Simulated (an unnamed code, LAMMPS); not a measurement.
# Relaxing glassy 40SiO2-28Al2O3-16Li2O-16SrO (mol %) (85 atoms), part 3 of 3

Aim: bring glassy 40SiO2-28Al2O3-16Li2O-16SrO (mol %) (85 atoms) to a nearby minimum of the energy and see what moves.

unnamed code; Kohn-Sham DFT, revPBE, PAW (set soft_2), plane waves.

The cell: 10 Si, 14 Al, 8 Li, 4 Sr and 49 O. The quench rate of 6 K/ps is many orders above laboratory rates. The network of bonds at the start is that of the classical potential that made the cell. Sampling is at Γ alone, for a cell whose shortest periodic width is 10 Å.

So far, density (g/cm³): step 5 (local order after relaxation) 2.79.

## Step 6: Single point at the relaxed geometry

One more single point at the end of the walk gives the fuller output and checks the residual forces.

The input, input.yaml:

```yaml
crystal:
  lattice:
    - [10.3272, 0.0, 0.0]
    - [0.0, 10.3272, 0.0]
    - [0.0, 0.0, 10.3272]
  atoms:
    - { symbol: Si, position: [0.80533, 0.44739, 0.47805] }
    - { symbol: Si, position: [0.53952, 0.73157, 0.17024] }
    - { symbol: Si, position: [0.97114, 0.77839, 0.11602] }
    - { symbol: Si, position: [0.45523, 0.27134, 0.72154] }
    - { symbol: Si, position: [0.57209, 0.7908, 0.45201] }
    - { symbol: Si, position: [0.05669, 0.97559, 0.64199] }
    - { symbol: Si, position: [0.59085, 0.16483, 0.20241] }
    - { symbol: Si, position: [0.06864, 0.24702, 0.09425] }
    - { symbol: Si, position: [0.72728, 0.15673, 0.7656] }
    - { symbol: Si, position: [0.36781, 0.51098, 0.88715] }
    - { symbol: Al, position: [0.31954, 0.00167, 0.81826] }
    - { symbol: Al, position: [0.46977, 0.44891, 0.16765] }
    - { symbol: Al, position: [0.04642, 0.27789, 0.54644] }
    - { symbol: Al, position: [0.5149, 0.46972, 0.4668] }
    - { symbol: Al, position: [0.05714, 0.98452, 0.33436] }
    - { symbol: Al, position: [0.15472, 0.54454, 0.6682] }
    - { symbol: Al, position: [5.0e-05, 0.50721, 0.23848] }
    - { symbol: Al, position: [0.74519, 0.90573, 0.69076] }
    - { symbol: Al, position: [0.97786, 0.3501, 0.82323] }
    - { symbol: Al, position: [0.23747, 0.44673, 0.38657] }
    - { symbol: Al, position: [0.78628, 0.14349, 0.4542] }
    - { symbol: Al, position: [0.71058, 0.94251, 0.00805] }
    - { symbol: Al, position: [0.28635, 0.09119, 0.14794] }
    - { symbol: Al, position: [0.53683, 0.76342, 0.86437] }
    - { symbol: Li, position: [0.85919, 0.05508, 0.18571] }
    - { symbol: Li, position: [0.64559, 0.6311, 0.6608] }
    - { symbol: Li, position: [0.26614, 0.25578, 0.94735] }
    - { symbol: Li, position: [0.04347, 0.59403, 0.95053] }
    - { symbol: Li, position: [0.14012, 0.76553, 0.81189] }
    - { symbol: Li, position: [0.0943, 0.98163, 0.9754] }
    - { symbol: Li, position: [0.88933, 0.6036, 0.74323] }
    - { symbol: Li, position: [0.25118, 0.64605, 0.1178] }
    - { symbol: Sr, position: [0.91885, 0.73893, 0.48765] }
    - { symbol: Sr, position: [0.76133, 0.4529, 0.04045] }
    - { symbol: Sr, position: [0.26824, 0.76127, 0.39678] }
    - { symbol: Sr, position: [0.37861, 0.10953, 0.44979] }
    - { symbol: O, position: [0.23337, 0.57003, 0.82669] }
    - { symbol: O, position: [0.16198, 0.54781, 0.26739] }
    - { symbol: O, position: [0.22143, 0.25362, 0.14338] }
    - { symbol: O, position: [0.0475, 0.67278, 0.67503] }
    - { symbol: O, position: [0.37878, 0.36, 0.83022] }
    - { symbol: O, position: [0.97018, 0.35705, 0.15961] }
    - { symbol: O, position: [0.58399, 0.5791, 0.14651] }
    - { symbol: O, position: [0.01561, 0.82815, 0.26275] }
    - { symbol: O, position: [0.10139, 0.91473, 0.49819] }
    - { symbol: O, position: [0.06773, 0.38999, 0.67741] }
    - { symbol: O, position: [0.57632, 0.31357, 0.14103] }
    - { symbol: O, position: [0.68715, 0.76914, 0.78245] }
    - { symbol: O, position: [0.68782, 0.08052, 0.10739] }
    - { symbol: O, position: [0.16647, 0.29903, 0.43014] }
    - { symbol: O, position: [0.21889, 0.01188, 0.2862] }
    - { symbol: O, position: [0.01945, 0.09837, 0.11432] }
    - { symbol: O, position: [0.25033, 0.5468, 0.52623] }
    - { symbol: O, position: [0.66771, 0.42466, 0.40754] }
    - { symbol: O, position: [0.58844, 0.81451, 0.03336] }
    - { symbol: O, position: [0.08972, 0.77278, 0.01028] }
    - { symbol: O, position: [0.79092, 0.53743, 0.6046] }
    - { symbol: O, position: [0.42061, 0.86975, 0.81493] }
    - { symbol: O, position: [0.49654, 0.59556, 0.85174] }
    - { symbol: O, position: [0.28149, 0.05714, 0.97756] }
    - { symbol: O, position: [0.08417, 0.28262, 0.93829] }
    - { symbol: O, position: [0.92503, 0.6241, 0.13351] }
    - { symbol: O, position: [0.70138, 0.83595, 0.53362] }
    - { symbol: O, position: [0.90638, 0.05854, 0.36963] }
    - { symbol: O, position: [0.71433, 0.01407, 0.84424] }
    - { symbol: O, position: [0.7286, 0.09079, 0.61684] }
    - { symbol: O, position: [0.05043, 0.1303, 0.62351] }
    - { symbol: O, position: [0.35312, 0.48952, 0.04421] }
    - { symbol: O, position: [0.64898, 0.15765, 0.3513] }
    - { symbol: O, position: [0.52946, 0.64076, 0.50126] }
    - { symbol: O, position: [0.91316, 0.51844, 0.38421] }
    - { symbol: O, position: [0.37566, 0.13402, 0.71099] }
    - { symbol: O, position: [0.59889, 0.24682, 0.78659] }
    - { symbol: O, position: [0.4506, 0.88705, 0.46975] }
    - { symbol: O, position: [0.8495, 0.23813, 0.81063] }
    - { symbol: O, position: [0.46769, 0.34483, 0.58214] }
    - { symbol: O, position: [0.40605, 0.43973, 0.33065] }
    - { symbol: O, position: [0.16213, 0.94595, 0.75954] }
    - { symbol: O, position: [0.91493, 0.49491, 0.88088] }
    - { symbol: O, position: [0.91686, 0.90991, 0.67851] }
    - { symbol: O, position: [0.87088, 0.29656, 0.49987] }
    - { symbol: O, position: [0.44576, 0.10473, 0.21163] }
    - { symbol: O, position: [0.38601, 0.741, 0.19042] }
    - { symbol: O, position: [0.85487, 0.87395, 0.06414] }
    - { symbol: O, position: [0.62216, 0.78505, 0.29694] }
kpoints:
  mp_grid: { grid: [1, 1, 1] }
hamiltonian:
  xc: revpbe
scf:
  occupations: { method: fixed }
output:
  forces: true
  stress: true
  populations: true
  dos:
    method: { smearing: { sigma: 0.15 } }
    de: 0.1
    projected: { site_lists: { Al: [Al], Li: [Li], O: [O], Si: [Si], Sr: [Sr] } }
  eigenvalues: true
  write_density: true
  write_potential: true
  volumetric_format: npy
  elf: true
```

The run is started by

```console
> dft run input.yaml --threads 4 --pin off --max-ram 8192MiB --backend cpu --events-out ev --progress --plain --runs-dir out
```

Numbers of over 12 decimals in the logs are rounded to 6 here.

The program printed:

```text
[...]
Crystal: 85 atoms, lattice volume = 1101.407 Å³
Basis set: ecut = 420 eV, 21559 PW (Γ), exchange–correlation on 144×144×144 points (8 copies of the dense FFT grid, shifted against one another)
Bands: 305, of which v1, the nominal top of the filled ones, is band 220 counted from 1 (219 counted from 0)
Symmetry: 1 space group operations
[...]
k-points: 1
[...]
SCF iter   1: F=—  HF=-57753.177866 eV  |F-HF|=—  |Δ(HF+E_count)|=         —  Δρ=3.61e-3  dr2=1.74e-1  ethr=1.77e-3  ⟨swp⟩=5.0  Hψ=1173  notcnv=0  defer=80
[...]
SCF iter   9: F=-57753.176561 eV  HF=-57753.176561 eV  |F-HF|=9.54e-8  |Δ(HF+E_count)|=   5.11e-7  Δρ=1.72e-6  dr2=4.06e-8  ethr=2.27e-11  ⟨swp⟩=20.0  Hψ=3393  notcnv=0
SCF 1 converged in 9 iterations: F = -57753.176561 eV  dr2 = 4.06e-8
[...]
SCF converged after 9 iterations
Free energy (F): -57753.176561 eV
[...]
Internal energy: -57753.176561 eV  (E = F + TS)
E sigma→0 (E₀):  -57753.176561 eV
Fermi energy:    3.891403 eV
[...]
--- Forces (eV/Å), atoms counted from 1 ---
  atom   1  Si     0.00541306     0.00292260    -0.01266426
  atom   2  Si     0.00622138    -0.00213142     0.00228604
  atom   3  Si     0.03466357    -0.01524761    -0.04900125
  atom   4  Si     0.00277682     0.00274418     0.02210273
  atom   5  Si     0.00187922     0.01933176    -0.00245486
  atom   6  Si     0.01264291     0.01039008     0.01781061
  atom   7  Si     0.00168224    -0.00080482    -0.00940600
  atom   8  Si     0.00482788    -0.00542174     0.01450461
  atom   9  Si     0.00414819    -0.01975343    -0.01366761
  atom  10  Si     0.01612315    -0.00429958    -0.00676196
  atom  11  Al     0.00644523    -0.00989080    -0.01126114
  atom  12  Al     0.01811034     0.00412820    -0.01021614
  atom  13  Al     0.00967644    -0.00730254    -0.00234270
  atom  14  Al     0.00747644     0.01234364    -0.00858043
[...]
atom  84  O     -0.03028306     0.01940176     0.00225370
  atom  85  O     -0.01069389    -0.00047918    -0.00199275
  max |Σ_I F_I| component: 1.98e-4 eV/Å
--- Stress (GPa, compression-positive) ---
        1.283453      -0.121910       0.415963
       -0.121918       0.269211       1.345016
        0.415962       1.345009      -0.853632
  P = ⅓ Tr σ = 0.2330 GPa (2.330 kbar)
--- Band table (eV) ---
[...]
--- Löwdin populations: 85 sites ---
  site symbol       q [e]
     0     Si      2.3352
     1     Si      2.3131
     2     Si      2.3700
[...]
84      O      6.7942
  spilling = 0.011041 (of n_electrons = 440.000000)
```

It took 9.1 s on 4 threads of Intel Xeon Platinum 8375C at 2.90GHz (Ice Lake), shared host; peak memory 1.5 GiB.

The run gave:

```yaml
free_energy: -57753.1766 eV
free_energy_per_atom: -679.4491 eV/atom
scf_cycles: 9
pressure: 0.233 GPa
r_m_s_force_component: 0.01019 eV/Å
longest_force: 0.06193 eV/Å
fermi_energy: 3.891 eV
spacing_of_highest_filled_and_lowest_empty_level: 4.039 eV
spilling_of_the_projection: 0.01104
```

Löwdin charges by element and coordination (they lack the spilled electrons, 0.057 e an atom on average):

| element | coordination | atoms | mean charge (e) | spread | least | most |
| --- | --- | --- | --- | --- | --- | --- |
| Al | all | 14 | 1.30 | 0.048 | 1.20 | 1.39 |
| Al | 4 | 13 | 1.30 | 0.0498 | 1.20 | 1.39 |
| Al | 5 | 1 | 1.30 | 0 | 1.30 | 1.30 |
| Li | all | 8 | 0.817 | 0.0209 | 0.784 | 0.843 |
| Li | 3 | 1 | 0.784 | 0 | 0.784 | 0.784 |
| Li | 4 | 6 | 0.821 | 0.0195 | 0.788 | 0.843 |
| Li | 5 | 1 | 0.823 | 0 | 0.823 | 0.823 |
| O | all | 49 | -0.900 | 0.0728 | -1.15 | -0.794 |
| O | 2 | 6 | -0.837 | 0.0392 | -0.912 | -0.794 |
| O | 3 | 29 | -0.885 | 0.0513 | -1.02 | -0.804 |
| O | 4 | 13 | -0.957 | 0.0845 | -1.15 | -0.870 |
| O | 5 | 1 | -0.994 | 0 | -0.994 | -0.994 |
| Si | all | 10 | 1.68 | 0.0324 | 1.63 | 1.74 |
| Sr | all | 4 | 1.86 | 0.0137 | 1.85 | 1.89 |
| Sr | 5 | 1 | 1.89 | 0 | 1.89 | 1.89 |
| Sr | 7 | 2 | 1.86 | 0.0033 | 1.85 | 1.86 |
| Sr | 8 | 1 | 1.85 | 0 | 1.85 | 1.85 |

States in the cell by windows of 1 eV, zero at the Fermi level; the larger projections on atomic orbitals stand beside the total:

| from (eV) | to (eV) | total | O p |
| --- | --- | --- | --- |
| -14 | -13 | 0.8 | 0.0 |
| -13 | -9 | 0.0 | 0.0 |
| -9 | -8 | 2.4 | 1.6 |
| -8 | -7 | 9.8 | 6.7 |
| -7 | -6 | 13.3 | 9.5 |
| -6 | -5 | 25.2 | 19.3 |
| -5 | -4 | 32.8 | 25.9 |
| -4 | -3 | 43.8 | 36.6 |
| -3 | -2 | 57.7 | 52.3 |
| -2 | -1 | 63.9 | 60.4 |
| -1 | 0 | 44.1 | 42.2 |
| 0 | 1 | 1.1 | 1.0 |
| 1 | 3 | 0.0 | 0.0 |
| 3 | 4 | 0.8 | 0.0 |
| 4 | 5 | 1.2 | 0.0 |

With fixed occupations the program's Fermi level is the highest filled level; weight inside the gap is the broadening of levels at its edges.

Between -26 and -14 eV lie 121 more states.

The stored curve holds about 416 of the 440 electrons; the rest, give or take the few that broadening carries across the Fermi level, lie in deeper levels below its range.

The levels nearest the highest filled one (over half full), pooled over k-points and spins:

| level less the highest filled one (eV) | occupation |
| --- | --- |
| -0.448 | 2 |
| -0.403 | 2 |
| -0.273 | 2 |
| -0.211 | 2 |
| -0.177 | 2 |
| 0 | 2 |
| 4.04 | 0 |
| 5.75 | 0 |
| 5.81 | 0 |
| 5.93 | 0 |
| 6.06 | 0 |
| 6.10 | 0 |

Mean Löwdin charges: Al +1.30, Li +0.82, O -0.90, Si +1.68, Sr +1.86 e (they miss 1.1 % of the electrons, so they add up to more than the cell's charge).

The surroundings of O79, whose charge lies farthest from its element's mean, nearest first, numbered as they follow in the input and with coordinates relative to it.

| atom | x | y | z | distance (Å) | bonds | Löwdin charge (e) |
| --- | --- | --- | --- | --- | --- | --- |
| O79 | 0.00 | 0.00 | 0.00 | 0.00 | 4 | -1.15 |
| Al19 | 0.65 | -1.50 | -0.60 | 1.74 | 4 | 1.28 |
| Li28 | 1.33 | 1.02 | 0.72 | 1.82 | 4 | 0.81 |
| Li31 | -0.26 | 1.12 | -1.42 | 1.83 | 3 | 0.78 |
| Sr34 | -1.59 | -0.43 | 1.65 | 2.33 | 5 | 1.89 |
| O75 | -0.68 | -2.65 | -0.73 | 2.83 | 2 | -0.83 |
| O46 | 1.58 | -1.08 | -2.10 | 2.84 | 3 | -0.87 |
| O61 | 1.75 | -2.19 | 0.59 | 2.87 | 3 | -0.90 |
| O62 | 0.10 | 1.33 | 2.61 | 2.93 | 4 | -0.90 |
| O40 | 1.37 | 1.84 | -2.13 | 3.13 | 4 | -1.11 |
| O57 | -1.28 | 0.44 | -2.85 | 3.16 | 4 | -1.00 |
| O42 | 0.57 | -1.42 | 2.88 | 3.26 | 3 | -0.88 |
| Al16 | 2.48 | 0.51 | -2.20 | 3.35 | 4 | 1.24 |
| O37 | 3.29 | 0.78 | -0.56 | 3.42 | 4 | -0.87 |

The column of bonds counts only the pairs O-Al within 2.33 Å, O-Si within 2.08 Å, O-Li within 2.58 Å, O-Sr within 3.27 Å; other neighbours, such as metal atoms beside each other in a compound, aren't counted, and periodic images can show an atom twice.

## Step 7: Results

| Item | Value |
| --- | --- |
| energy change in the relaxation | -40.58 meV/atom |
| r.m.s. displacement | 0.1375 Å |
| largest displacement | 0.3411 Å |
| free energy per atom | -679.4491 eV/atom |
| pressure | 0.233 GPa |
| r.m.s. force component | 0.01019 eV/Å |
| gap (highest filled to lowest empty level) | 4.039 eV |
| wall time of the 3 DFT runs | 63 s |

What this shows: Relaxation lowers the energy by 40.6 meV/atom and moves atoms by 0.14 Å r.m.s.; the r.m.s. force component goes from 0.75 to 0.010 eV/Å. By the final cutoffs 1 of 154 bonded pairs parted and 3 joined. From the first step to the last the energy fell by 3.449 eV, and the largest move was 0.34 Å (O59). The O-Sr bonds change most in mean length: from 2.723 Å (spread 0.195) to 2.665 Å (spread 0.208), and their number from 26 to 27. Counting bonds as in the table, 93 % of Al atoms have 4, 75 % of Li atoms have 4, 59 % of O atoms have 3 and all Si atoms have 4 bonded neighbours. 74 % of the oxygens bridge two formers (Si and Al) and 14 % are non-bridging; 12 % join three. Between filled and empty levels lie 4.04 eV (at Γ alone); a semilocal functional tends to put such gaps too low. In a disordered cell it changes from sample to sample, and tail or defect levels can set it.

Caveats: The network of bonds at the start is that of the classical potential that made the cell; in DFT 1 of its 154 bonded pairs passed out of the cutoffs and 3 came within them.

[Logs are printed without paths, hosts, clocks, repeated set-up lines and the standing remarks that a program may print on its own settings, such as how far it seeks lower states.]

[Hosts, paths, dates, database ids (printed as entryN), source tags and the programs' standing remarks are cut or masked in the printed files.]
